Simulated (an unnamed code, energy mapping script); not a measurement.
# CrTe in the zinc-blende structure: exchange couplings from total energies

How strongly do the moments of CrTe in the zinc-blende structure couple under PBE0? The plan is to run several orders and fit a Heisenberg model.

Main program and level: unnamed code; PBE0; plane waves, collinear spin, no spin–orbit coupling.

Most raw output is cut from this account.

**1. The structure**

It takes space group F-43m (No. 216, cubic). Conventional cell: a = 6.347 Å, b = 6.347 Å, c = 6.347 Å, α = 90.00°, β = 90.00°, γ = 90.00°. Nearest to Cr lie 4 Te at 2.75 Å. Te has 4 Cr at 2.75 Å nearest. zincblende prototype, lattice guessed from radii. Farther neighbours and most contacts between anions are not listed.

Coordinates:

```cif
data_structure
_symmetry_space_group_name_H-M 'P 1'
_symmetry_Int_Tables_number 1
_cell_length_a 4.4882
_cell_length_b 4.4882
_cell_length_c 4.4882
_cell_angle_alpha 60.000
_cell_angle_beta 60.000
_cell_angle_gamma 60.000
_cell_volume 63.93
loop_
_atom_site_label
_atom_site_type_symbol
_atom_site_fract_x
_atom_site_fract_y
_atom_site_fract_z
_atom_site_occupancy
Cr1 Cr 0.00000 0.00000 0.00000 1
Te2 Te 0.25000 0.25000 0.25000 1
```

This cell was built for the study (zincblende prototype, lattice guessed from radii), not taken from an experiment; the compound need not form in this structure.

The cell was relaxed beforehand in the unnamed code under PBE with U = 2.8 eV on Cr d, ortho-atomic projectors, from parallel moments.

A hybrid functional removes part of the self-interaction of all shells with no element-specific parameter, at many times the cost.

**2. Parallel start in cell A (4 atoms)**

Each cell gets its own parallel run on the same mesh, so that most of the mesh error cancels in the differences.

input.yaml

```yaml
crystal:
  lattice:
    - [0.0, -3.173620314, -3.173620314]
    - [-3.173620314, 0.0, -3.173620314]
    - [3.173620314, 3.173620314, -6.347240628]
  atoms:
    - { symbol: Cr, position: [0.5, 0.5, 0.5], spin: 3.0 }
    - { symbol: Cr, position: [0.0, 0.0, 0.0], spin: 3.0 }
    - { symbol: Te, position: [0.125, 0.125, 0.625] }
    - { symbol: Te, position: [0.625, 0.625, 0.125] }
magnetization:
  spin_polarized: true
kpoints:
  mp_grid: { grid: [6, 6, 6] }
hamiltonian:
  xc: pbe0
scf:
  occupations: { method: fermi_dirac, width: 0.05 }
output:
  eigenvalues: true
```

The run is started by

```
dft run input.yaml --threads 4 --pin off --max-ram 8192MiB --backend cpu --events-out ev --progress --plain --runs-dir out
```

Run time: 11 min. Hardware: 4 threads of Arm Neoverse V1, shared host; peak memory 5.9 GiB; 41 min of CPU time.

Spin moment in the sphere by atom:

| atom | spin moment in the sphere (μB) |
| --- | --- |
| Cr1 | 3.88 |
| Cr2 | 3.88 |
| Te3 | -0.26 |
| Te4 | -0.26 |

The run ends ferromagnetic.

**3. Order 2: compensated +−, cell A of 4 atoms**

This order reverses 6 of the 12 neighbours at 4.49 Å and 6 of the 6 neighbours at 6.35 Å, counted for an average magnetic atom.

Edit input.yaml of step 2 so:

```diff
@@ -7,3 +7,3 @@
     - { symbol: Cr, position: [0.5, 0.5, 0.5], spin: 3.0 }
-    - { symbol: Cr, position: [0.0, 0.0, 0.0], spin: 3.0 }
+    - { symbol: Cr, position: [0.0, 0.0, 0.0], spin: -3.0 }
     - { symbol: Te, position: [0.125, 0.125, 0.625] }
```

Wall time 14 min (4 threads); peak memory 5.8 GiB.

Spin moment in the sphere by atom:

| atom | spin moment in the sphere (μB) |
| --- | --- |
| Cr1 | 3.80 |
| Cr2 | -3.79 |
| Te3 | -0.17 |
| Te4 | 0.18 |

The run ends antiferromagnetic, 195.32 meV a magnetic atom above the parallel order of its cell (energies taken at zero occupation width, not the printed F).

**4. Parallel start in cell B (4 atoms)**

The parallel order again, as the reference for this cell.

This run holds the same structure in another cell (c 7.774 → 6.347 Å, α 73.2 → 90.0°, β 73.2 → 90.0°, γ 60.0 → 90.0°).

input.yaml, the sections that differ from step 3:

```yaml
crystal:
  lattice:
    - [0.0, -3.173620314, -3.173620314]
    - [0.0, 3.173620314, -3.173620314]
    - [6.347240628, 0.0, 0.0]
  atoms:
    - { symbol: Cr, position: [0.5, 0.5, 0.5], spin: 3.0 }
    - { symbol: Cr, position: [0.0, 0.0, 0.0], spin: 3.0 }
    - { symbol: Te, position: [0.0, 0.5, 0.75] }
    - { symbol: Te, position: [0.5, 0.0, 0.25] }
kpoints:
  mp_grid: { grid: [5, 5, 4] }
# magnetization, hamiltonian, scf, output: as in step 3
```

Wall time 2.4 min (4 threads); peak memory 3 GiB; 8.9 min of CPU time.

The run ends ferromagnetic. For each magnetic atom its energy differs from the parallel run of the first cell by -6.43 meV, an error that one common reference would have brought in.

**5. Compensated +− start in cell B (4 atoms)**

This order reverses 8 of the 12 neighbours at 4.49 Å and 0 of the 6 neighbours at 6.35 Å, counted for an average magnetic atom.

Edit input.yaml of step 4 so:

```diff
@@ -7,3 +7,3 @@
     - { symbol: Cr, position: [0.5, 0.5, 0.5], spin: 3.0 }
-    - { symbol: Cr, position: [0.0, 0.0, 0.0], spin: 3.0 }
+    - { symbol: Cr, position: [0.0, 0.0, 0.0], spin: -3.0 }
     - { symbol: Te, position: [0.0, 0.5, 0.75] }
```

The job ended after 3.7 min (4 threads; peak memory 3.1 GiB).

The run ends antiferromagnetic, 292.76 meV a magnetic atom above the parallel order of its cell (energies taken at zero occupation width, not the printed F).

**6. From energies to couplings**

Each energy difference is a sum of couplings weighted by the pairs that the order reverses. A few near shells are fitted to the differences by least squares. Energies are those extrapolated to zero occupation width, not the free energies F.

The orders that converged (zero: parallel moments in the same cell):

```
                   order  atoms  energy (meV a magnetic atom)  moments (μB)  moments kept as typed  opposed neighbours at 4.49, 6.35 Å
      parallel in cell A      4                          0.00          3.88                    yes                                0, 0
compensated +− in cell A      4                        195.32  3.79 to 3.80                    yes                                6, 6
      parallel in cell B      4                          0.00          3.88                    yes                                0, 0
compensated +− in cell B      4                        292.76          3.78                    yes                                8, 0
```

The Heisenberg fit (each pair counts twice, positive J is ferromagnetic):

| pair | distance (Å) | neighbours | J (meV) |
| --- | --- | --- | --- |
| Cr–Cr | 4.49 | 12 | 18.3 |
| Cr–Cr | 6.35 | 6 | -2.02 |

These orders cannot tell some unfitted shells from fitted ones: the value at 4.49 Å holds J(4.49) + 2 J(7.77); other unfitted shells add to the values wholly or in part. No temperature is drawn.

**7. Comparison**

The first set of orders, under PBE+U (3.5 eV), took 6 min of CPU time summed over its finished orders (seed run apart), these 2 h.

```
        quantity  this set  first set
J at 4.49 Å, meV      18.3       18.9
J at 6.35 Å, meV     -2.02     -0.352
```

The coupling that led in the first set goes from 18.9 to 18.3 meV.

**8. What came out**

```json
{
  "lowest order tried": "parallel",
  "largest fitted value (a combination of shells), Cr–Cr at 4.49 Å": "18.3 meV"
}
```

**Reading.** Of the orders tried, CrTe in the zinc-blende structure prefers parallel moments under PBE0. Orders that were not tried, spirals among them, may lie lower. The coupling at 4.49 Å is 0.97 times that of the first set, at 20 times the CPU time. The largest fitted value is 18 meV, at 4.49 Å. It is a combination of shells that these orders cannot split, so neither its size nor its sign can be laid on that pair alone. The orders also reverse pairs at 7.77 Å, which are not fitted, so the fitted values hold their part too. No fitted order reverses the pairs at 8.98 Å, so their coupling is unknown and is set to zero in the model. 2 energy differences fix 2 couplings with none to spare, so the fit tests nothing. In the fitted orders moments change by up to 2.6 % against the parallel run of the same cell, so their size stays put. Every order is gapless on its mesh at this level. In a metal exchange reaches farther, and a short model of fixed moments is less apt. With a near shell that the orders cannot separate, no temperature is given. The cell was built from a prototype and relaxed; a distortion that needs a larger cell, or another structure that the compound may prefer, is not captured.

[Logs and program files are shortened in this print: banners, set-up blocks, solver, clock and traceback lines can be left out without a mark of their own.]

[Logs are printed without paths, hosts, clocks, repeated set-up lines and the standing remarks that a program may print on its own settings, such as how far it seeks lower states.]

[Hosts, paths, dates, database ids (printed as entryN), source tags and the programs' standing remarks are cut or masked in the printed files.]

[Where a cell is said to come from a database of computed structures, the database is the Materials Project.]
